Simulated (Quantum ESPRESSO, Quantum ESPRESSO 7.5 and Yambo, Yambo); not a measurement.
**Excitons of SnSeS (1T monolayer (Janus)): kernels and approximations**

Wanted: excitons and ε₂ of SnSeS (1T monolayer (Janus)), with cost.

Program: Quantum ESPRESSO 7.5 and Yambo 5.3.0. Level of theory: PBE and many-body steps on it, plane waves. Results are calculated unless marked as measured.

## 1. Set-up

The cell holds 3 atoms: 1 Sn, 1 S and 1 Se. Its edges and angles: a = 3.789 Å, b = 3.789 Å, c = 15.000 Å, α = 90.0°, β = 90.0°, γ = 120.0°. Vacuum lies along c.

The structure was relaxed with PBE. The runs that relaxed it are not among those shown.

## 2. Empty states on the mesh, 6×6×1 mesh, 105 bands

This step: Quantum ESPRESSO 7.5; DFT, PBE, plane waves, norm-conserving pseudopotentials.

The sums over transitions need many empty states on a uniform mesh; this step solves for them.

File pw.in:

```
&control
  calculation = 'nscf'
  prefix = 'x'
  outdir = 'o'
  pseudo_dir = 'pseudo'
/
&system
  ibrav = 0
  nat = 3
  ntyp = 3
  ecutwfc = 78.0
  nbnd = 105
  force_symmorphic = .true.
/
&electrons
  conv_thr = 1e-9
  electron_maxstep = 80
  diago_full_acc = .true.
  diago_thr_init = 5e-6
/
ATOMIC_SPECIES
  Sn 118.71 Sn.upf
  S 32.06 S.upf
  Se 78.971 Se.upf
CELL_PARAMETERS angstrom
  3.7894679122 -0.0000000001 0.0000000000
  -1.8947339561 3.2817754788 0.0000000000
  0.0000000000 0.0000000000 15.0000000000
ATOMIC_POSITIONS crystal
  Sn 0.0000000000 0.0000000000 0.5034423739
  S 0.3333333333 0.6666666667 0.6008067971
  Se 0.6666666667 0.3333333333 0.3957508290
K_POINTS automatic
  6 6 1 0 0 0
```

Started as:

```console
$ OMP_NUM_THREADS=1 mpirun -n 4 pw.x -nk 4 -in pw.in > pw.out
```

What it wrote:

```text
Program PWSCF v.7.5 starts

     This program is part of the open-source Quantum ESPRESSO suite
     for quantum simulation of materials; please cite
         "P. Giannozzi et al., J. Phys.:Condens. Matter 21 395502 (2009);
         "P. Giannozzi et al., J. Phys.:Condens. Matter 29 465901 (2017);
         "P. Giannozzi et al., J. Chem. Phys. 152 154105 (2020);
     in publications or presentations arising from this work. More details at

     Atomic positions and unit cell read from directory:
     o/x.save/

     Message from routine setup:
[...]
35.2122

          k = 0.0000 0.3849 0.0000 ( 14642 PWs)   bands (ev):

[...]
30.5475  30.5674  30.8980  31.2945  31.4247  31.7293  32.1176  32.6805
    32.8221  33.2103  33.2914  33.5391  33.6563  33.7210  34.2392  34.3014
    34.5239

          k =-0.0000-0.5774 0.0000 ( 14660 PWs)   bands (ev):

     [... further k-points ...]

     highest occupied, lowest unoccupied level (ev):    -0.8328    0.1230

     XML data file, pseudopotentials, collected wavefunctions

=------------------------------------------------------------------------------=
   JOB DONE.
=------------------------------------------------------------------------------=
```

The job ended after 36 s (4 MPI ranks of Arm Neoverse V1, shared host; peak memory 0.87 GiB; 2.4 min of CPU time).

This step gave:

```yaml
gap: 0.9559 eV
k_of_the_valence_top: 0, 0, 0
k_of_the_conduction_bottom: 0, -0.5, 0
least_direct_gap: 1.354 eV
k_points_computed: 7
lowest_point_of_the_top_converged_band_above_the_valence_top: 35.26 eV
```

On this mesh the gap is 0.956 eV.

The density comes from a self-consistent run that is not shown.

## 3. Conversion and set-up

This step: Yambo 5.3.0; conversion and set-up on PBE, plane waves, norm-conserving pseudopotentials.

The states are converted to the many-body program's format and the q mesh is built.

Started as:

```console
$ (cd o/x.save; p2y > p2y.log; mv SAVE ../..); yambo > setup.log
```

What it wrote:

```text
 Yambo, version 5.3.0

 [02] CORE Variables Setup
 =========================

  [02.01] Unit cells
  ==================

  Cell kind             :  HCP
  Atoms in the cell     :  Sn  S  Se
  number of Sn atoms    :  1
  number of S  atoms    :  1
  number of Se atoms    :  1

  List of atomic masses
  Mass of Sn    :  118.7100
  Mass of S     :  32.06000
  Mass of Se    :  78.97100

  List of atomic coordinates    : [cc]
  Sn1       :   0.00000   0.00000  14.27052  order 1
  S1       : -0.35805E-09   4.1344       17.030      order 2
[...]
BZ  Q-points                                      :   36

 K/Q-points units:
 rlu = crystal or reduced units; cc = cartesian coordinates; iku = interal k-units

 Q [1]          [rlu]:  0.000000  0.000000  0.000000
 Q [2]          [rlu]:  0.47490E-17  0.16667       0.0000
 Q [3]          [rlu]:  0.94980E-17  0.33333       0.0000
 Q [4]          [rlu]: -0.14247E-16 -0.50000       0.0000
 Q [5]          [rlu]:  0.166667  0.166667  0.000000
 Q [6]          [rlu]:  0.166667  0.333333  0.000000
 Q [7]          [rlu]:  0.333333  0.333333  0.000000

  [03.01] X indexes
  =================

   [03.01.01] Sigma indexes
   ========================

 [06] Game Over & Game summary
```

## 4. Screening and self-energy, 6×6×1 mesh, 105 bands, screening to 129.3 eV

Now the one-shot GW correction: screening in the RPA, then the self-energy of the levels asked for.

This step: G0W0 on PBE, plane waves, norm-conserving pseudopotentials.

File gw1.in:

```
HF_and_locXC
gw0
dyson
ppa
em1d
rim_cut
rim_w
RandQpts= 3000000
RandGvec= 100 RL
CUTGeo= "slab z"
RandGvecW= 9 RL
EXXRLvcs= 78 Ry
VXCRLvcs= 312 Ry
Chimod= "HARTREE"
% BndsRnXp
 1 | 105 |
%
NGsBlkXp= 9.5 Ry
% LongDrXp
 1 | 1 | 0 |
%
% GbndRnge
 1 | 105 |
%
DysSolver= "n"
ExtendOut
PPAPntXp= 27.21138 eV
% QPkrange
 1 | 7 | 14 | 20 |
%
```

Started as:

```console
$ OMP_NUM_THREADS=1 mpirun -n 4 yambo -F gw1.in -J gw1 -C gw1 > gw1.log
```

What it wrote:

```text
 Yambo, version 5.3.0

 [02] CORE Variables Setup
 =========================

  [... cell, symmetries and grids as in the set-up ...]

  [02.05] Energies & Occupations
  ==============================

  [X] === General ===
  [X] Electronic Temperature                        :  0.000000  0.000000 [eV K]
  [X] Bosonic    Temperature                        :  0.000000  0.000000 [eV K]
  [X] Finite Temperature mode                       : no
  [X] El. density                                   :  0.19299E+24 [cm-3]
[...]
Sc bands terminator                              : no
  Sx RL components                                 :  14509

  QP @ state[ 1 ] K range                          :   1   7
  QP @ state[ 1 ] b range                          :  14  20
  GF energies kind                                 : Perdew, Burke & Ernzerhof(X)+Perdew, Burke & Ernzerhof(C)
  GF WF`s kind                                     : Perdew, Burke & Ernzerhof(X)+Perdew, Burke & Ernzerhof(C)
  Xs energies kind                                 : Perdew, Burke & Ernzerhof(X)+Perdew, Burke & Ernzerhof(C)
  Xs WF`s kind                                     : Perdew, Burke & Ernzerhof(X)+Perdew, Burke & Ernzerhof(C)

 [14] Game Over & Game summary
```

Numbers from this step:

| Property | Result |
| --- | --- |
| G0W0 gap on the mesh | 2.447 eV |
| starting gap on the mesh | 0.9559 eV |
| k of the valence top | 0, 0.1667, 0 |
| k of the conduction bottom | 0, -0.5, 0 |
| least direct G0W0 gap on the computed points | 2.727 eV |

The gap on the mesh goes from 0.96 eV to 2.45 eV, a correction of +1.49 eV.

The gap opens by 1.491 eV; the next steps shift the empty bands rigidly by 1.373 eV, the correction at the start's least direct gap.

## 5. Excitons

Light makes an electron and a hole together. The Bethe-Salpeter equation adds their screened attraction and their exchange, in a window of bands around the gap.

This step: Bethe-Salpeter equation on PBE with a scissors shift, plane waves, norm-conserving pseudopotentials.

File bse2.in:

```
optics
bss
bse
em1s
dipoles
rim_cut
rim_w
RandQpts= 3000000
RandGvec= 100 RL
CUTGeo= "slab z"
RandGvecW= 9 RL
Chimod= "HARTREE"
BSKmod= "SEX"
BSEmod= "resonant"
BSSmod= "d"
BSENGexx= 30 Ry
BSENGBlk= 6 Ry
% BSEQptR
 1 | 1 |
%
% BSEBands
 14 | 22 |
%
% BEnRange
 0 | 8 | eV
%
% BDmRange
 0.1 | 0.1 | eV
%
BEnSteps= 161
% BLongDir
 1 | 0 | 0 |
%
% BndsRnXs
 1 | 58 |
%
NGsBlkXs= 6 Ry
% LongDrXs
 1 | 1 | 0 |
%
% KfnQP_E
 1.373 | 1.0 | 1.0 |
%
WRbsWF
```

Started as:

```console
$ OMP_NUM_THREADS=1 mpirun -n 4 yambo -F bse2.in -J bse2 -C bse2 > bse2.log
```

What it wrote:

```text
 Yambo, version 5.3.0

 [02] CORE Variables Setup
 =========================

  [... cell, symmetries and grids as in the set-up ...]

  [02.05] Energies & Occupations
  ==============================

  [X] === General ===
  [X] Electronic Temperature                        :  0.000000  0.000000 [eV K]
  [X] Bosonic    Temperature                        :  0.000000  0.000000 [eV K]
  [X] Finite Temperature mode                       : no
  [X] El. density                                   :  0.19299E+24 [cm-3]
  [X] Fermi Level                                   : -0.832841 [eV]

  [X] === Gaps and Widths ===
  [X] Conduction Band Min                           :  0.955861 [eV]
  [X] Valence Band Max                              :  0.000000 [eV]
  [X] Filled Bands                                  :  18
  [X] Empty Bands                                   :   19  105
  [X] Direct Gap                                    :  1.353899 [eV]
  [X] Direct Gap localized at k                     :   4
  [X] Indirect Gap                                  :  0.955861 [eV]
  [X] Indirect Gap between kpts                     :   1   4
  [X] Last valence band width                       :  0.768594 [eV]
  [X] 1st conduction band width                     :  1.298304 [eV]

 [03] Transferred momenta grid and indexing
 ==========================================

 [BZ sampling] Q-grid is User defined and/or read from the database

 IBZ Q-points                                      :   7
 BZ  Q-points                                      :   36

 K/Q-points units:
 rlu = crystal or reduced units; cc = cartesian coordinates; iku = interal k-units

 Q [1]          [rlu]:  0.000000  0.000000  0.000000
 Q [2]          [rlu]:  0.47490E-17  0.16667       0.0000
 Q [3]          [rlu]:  0.94980E-17  0.33333       0.0000
 Q [4]          [rlu]: -0.14247E-16 -0.50000       0.0000
 Q [5]          [rlu]:  0.166667  0.166667  0.000000
 Q [6]          [rlu]:  0.166667  0.333333  0.000000
 Q [7]          [rlu]:  0.333333  0.333333  0.000000

  [03.01] X + BSE indexes
  =======================

   [03.01.01] Sigma indexes
   ========================

 [04] Coloumb potential Random Integration (RIM)
 ===============================================

 Performing RIM of v_slab

  [04.01] RIM initialization
  ==========================

  * Diagonal components only detected *

  8 x (sBL volume)        :  0.043788 [a.u.]
  sBZ random points       :  3000000
  Points outside the sBZ  :  24001124
  RL volume               :  0.197045 [a.u.]
  Integrated volume       :  0.197035 [a.u.]

  [04.02] RIM integrals
  =====================

  Gamma point sphere radius             :  0.039648 [a.u.]
  Points outside the sphere             :  2398760
  [Int_sBZ(q=0) 1/q^2]*(Vol_sBZ)^(-1/3) =:  7.501584
                                 should be <:  7.795600

  Summary of Coulomb integrals for non-metallic bands |Q|[au] RIM/Bare

  Q [1] 0.100000E-4 0.962284 * Q [2] 0.168858 1.002943
  Q [5] 0.292470 1.025942 * Q [3] 0.337715 1.024230
  Q [6] 0.446755 1.017703 * Q [4] 0.506573 1.014875
  Q [7] 0.584940 1.011225
  Non-periodic chartesian directions : none
  Optical renormalization            :  28.34589 [au]
  Polarizability dimension           : length

 [05] Coloumb potential CutOffslab
 =================================

 Cut directionsZ
 Slab Cutoff:Z
 Symmetry test passed : yes

 [WARNING] [Xs] User bands 1-58 break level degeneracy

 [06] External/Internal QP corrections
 =====================================

 [QP_apply] Action to be applied: USER defined scissor

  [06.01]  QP corrections report
  ==============================

  [K+QP] === General ===
  [K+QP] Electronic Temperature                     :  0.000000  0.000000 [eV K]
  [K+QP] Bosonic    Temperature                     :  0.000000  0.000000 [eV K]
  [K+QP] Finite Temperature mode                    : no
  [K+QP] El. density                                :  0.19299E+24 [cm-3]
  [K+QP] Fermi Level                                :  0.000000 [eV]

[...]
[WARNING] [r,Vnl^pseudo] included in position and velocity dipoles.

  [WARNING] In case H contains other non local terms, these are neglected

 [08] Static Dielectric Matrix
 =============================

 [WR./bse2//ndb.em1s]------------------------------------------------------------
  Brillouin Zone Q/K grids (IBZ/BZ)                :    7   36    7   36
  RL vectors                                       :  17509 [WF]
  Coulomb cutoff potential                         : slab z
  Electronic Temperature                           :  0.000000 [K]
  Bosonic    Temperature                           :  0.000000 [K]
  Static diel. fun.  energies                      : Perdew, Burke & Ernzerhof(X)+Perdew, Burke & Ernzerhof(C)
  wavefunctions                                    : Perdew, Burke & Ernzerhof(X)+Perdew, Burke & Ernzerhof(C)
  Global Gauge                                     : length
  X matrix size                                    :   329
  X band range                                     :    1   58
  X e/h energy range                               : -1.000000 -1.000000 [eV]
  X Time ordering                                  : T
  X Hxc Kernel                                     : HARTREE
  X Drude frequency                                :  0.000000  0.000000
  X poles                                          :  100.0000 [o/o]
  RL vectors in the sum                            :  17509
  [r,Vnl] included                                 : yes
  Field direction                                  :  0.707107E-5  0.707107E-5   0.00000
  BZ energy Double Grid                            : no
  BZ energy DbGd points                            : 0
  BZ Q point size factor                           : -1.000000
  X Optical Averaged directions                    : none

 [09] Bethe Salpeter Equation driver
 ===================================

 [WARNING] Coulomb cutoff at q=0. Default/Suggested Lkind= bar

  [09.01] Bethe Salpeter Equation @q1
  ===================================

   [09.01.01] Transition pre-analysis @q1
   ======================================

   [09.01.02] Transition Groups build-up @q1
   =========================================

   [BSK] Transition groups (total):  14
   [BSK] Size (resonant):   720
   [BSK]         (total):   720
   [BSK] N. of matrices :  1

   [09.01.03] Loading Dipoles @q1
   ==============================

   [09.01.04] Independent Particles properties @q1
   ===============================================

   Optical renormalization       :  28.34589 [a.u.]
   Polarizability dimension      : length

   ==========================================================

   [BSE] Exchange components :   3529
   [BSE] Correlation components :   329   775

    [09.01.05.01] RIM-W interpolation
    =================================

    [WARNING] RIM-W works only for 2D semiconductors with slab cutoff
    Found compatible q grid: 2D
    q_min[ 1 ]:  0.16667      0.97091E-11   0.0000     [rlu]
     0.166667  0.083333  0.000000 [iku]
    q_min[ 2 ]:  0.47490E-17  0.16667       0.0000     [rlu]
     0.50786E-11  0.16667       0.0000     [iku]
    G-vectors :   9
    G-vectors loaded:   63
    Number of interpolated frequencies:  1

    Evaluating coefficients q = 0

    [09.01.05.02] RIM-W integrals
    =============================

    8 x (sBL volume)        :  0.043788 [a.u.]
    sBZ random points       :  3000000
    Points outside the sBZ  :  24001124
    RL volume               :  0.197045 [a.u.]
    Integrated volume       :  0.197035 [a.u.]

    [09.01.05.03] RIM integrals
    ===========================

    Comparison between head Wc = W - v averages: < Wc > [au] RIM-W/RIM

     < -Wc [Q = 1] > 0.316050E-1 0.352436E-4 * < -Wc [Q = 2] > 0.005277 0.005105
     < -Wc [Q = 3] > 0.100864E-2 0.990101E-3 * < -Wc [Q = 4] > 0.347245E-3 0.343387E-3
     < -Wc [Q = 5] > 0.001460 0.001431 * < -Wc [Q = 6] > 0.494293E-3 0.489462E-3
     < -Wc [Q = 7] > 0.239225E-3 0.238122E-3

    Comparison between head Wc = W - v averages: < Wc > [au] RIM-W/RIM

     < -Wc [G = 1,G`=0] > 0.316050E-1 0.352436E-4 * < -Wc [G = 2,G`=0] >-0.001828 0.000000
     < -Wc [G = 3,G`=0] >-0.001828 0.000000 * < -Wc [G = 4,G`=0] >-0.866666E-5  0.00000
     < -Wc [G = 5,G`=0] >-0.864831E-5  0.00000 * < -Wc [G = 6,G`=0] > 0.144326E-3  0.00000
     < -Wc [G = 7,G`=0] > 0.144306E-3  0.00000 * < -Wc [G = 8,G`=0] >-0.270557E-4  0.00000
     < -Wc [G = 9,G`=0] >-0.270541E-4  0.00000

    [09.01.05.04] Screened interaction header I/O
    =============================================

    [09.01.05.05] Main kernel loop
    ==============================

    [09.01.05.06] Wave-Function Phases
    ==================================

    [BSE] WF phases found       :  74.60317 [o/o]

   [09.01.06] BSE solver(s) @q1
   ============================

   [09.01.07] Diago Solver @q1
   ===========================

 [12] Game Over & Game summary
```

Numbers from this step:

```yaml
transitions_in_the_window: 720
direct_gap_of_the_transition_levels: 2.727 eV
lowest_state: 1.721 eV
first_strong_exciton_over_a_fiftieth_of_the_strongest_listed: 1.745 eV
binding_of_the_lowest_state_below_the_direct_gap: 1.006 eV
```

The lowest state lies at 1.721 eV, 1.006 eV under the direct gap.

Lines within 3 meV are set at the lowest of them, and the highest group, which the list may cut short, is left out. Lines of the exciton spectrum (strongest = 100):

| position (eV) | lines merged | strength, relative |
| --- | --- | --- |
| 1.721 | 1 | 0.0 |
| 1.745 | 2 | 59 |
| 2.036 | 3 | 95 |
| 2.057 | 1 | 22 |
| 2.088 | 1 | 0.0 |
| 2.137 | 1 | 0.0 |
| 2.160 | 5 | 100 |
| 2.522 | 2 | 0.5 |
| 2.592 | 2 | 25 |
| 2.603 | 1 | 0.0 |
| 2.617 | 1 | 0.0 |
| 2.687 | 2 | 5.3 |
| 2.708 | 1 | 0.0 |

The Im polarisability of the sheet has structure finer than the step of the table below, so its rows give means over 0.25 eV, whole bins alone (the curve runs from 0 to 8 eV). Peaks (eV: height): BSE 2.050: 7.09, 2.950: 14.7, 3.650: 38.2, 4.500: 22.3, 4.950: 18.2, 6.400: 10.9; no electron-hole interaction 3.050: 7.29, 3.900: 8.97, 4.700: 18.8, 4.950: 24.6, 5.450: 19.7, 6.000: 23.4, 7.450: 10.6.

Sheet polarisability (bohr); field along x; broadening 0.1 eV; transition window only. Limits: finite bands, cutoff and mesh; exchange with frozen shells missing; no spin-orbit coupling; exciton not shown settled in the k mesh. Im polarisability of the sheet against photon energy; means over each step:

```
photon energy (eV)    BSE  no electron-hole interaction
              0.25  0.139                        0.0697
              0.50  0.169                        0.0787
              0.75  0.213                        0.0899
              1.00  0.284                         0.104
              1.25  0.429                         0.123
              1.50  0.936                         0.148
              1.75   2.82                         0.185
              2.00   5.43                         0.246
              2.25   4.38                         0.368
              2.50   2.83                         0.780
              2.75   6.73                          2.22
              3.00   11.0                          5.74
              3.25   6.36                          3.44
              3.50   15.4                          2.55
              3.75   28.0                          6.06
              4.00   14.7                          6.09
              4.25   8.35                          4.27
              4.50   17.2                          8.25
              4.75   9.28                          17.5
              5.00   13.0                          20.0
              5.25   7.01                          9.40
              5.50   4.71                          15.4
              5.75   5.78                          8.12
              6.00   6.53                          18.4
              6.25   8.20                          11.0
              6.50   8.51                          6.31
              6.75   5.45                          6.62
              7.00   3.31                          6.21
              7.25   2.12                          8.43
              7.50   1.55                          10.3
              7.75   1.21                          8.85
```

(Part 1 of 4 ends here.)

[Paths, hosts, dates, memory and timing lines, banners, echoed tables and standing remarks are left out of the program output.]

[Logs are printed without paths, hosts, clocks, repeated set-up lines and the standing remarks that a program may print on its own settings, such as how far it seeks lower states.]

[Runs of the session that timed out or met a known fault of the program may be left out.]

[Hosts, paths, dates, database ids (printed as entryN), source tags and the programs' standing remarks are cut or masked in the printed files.]
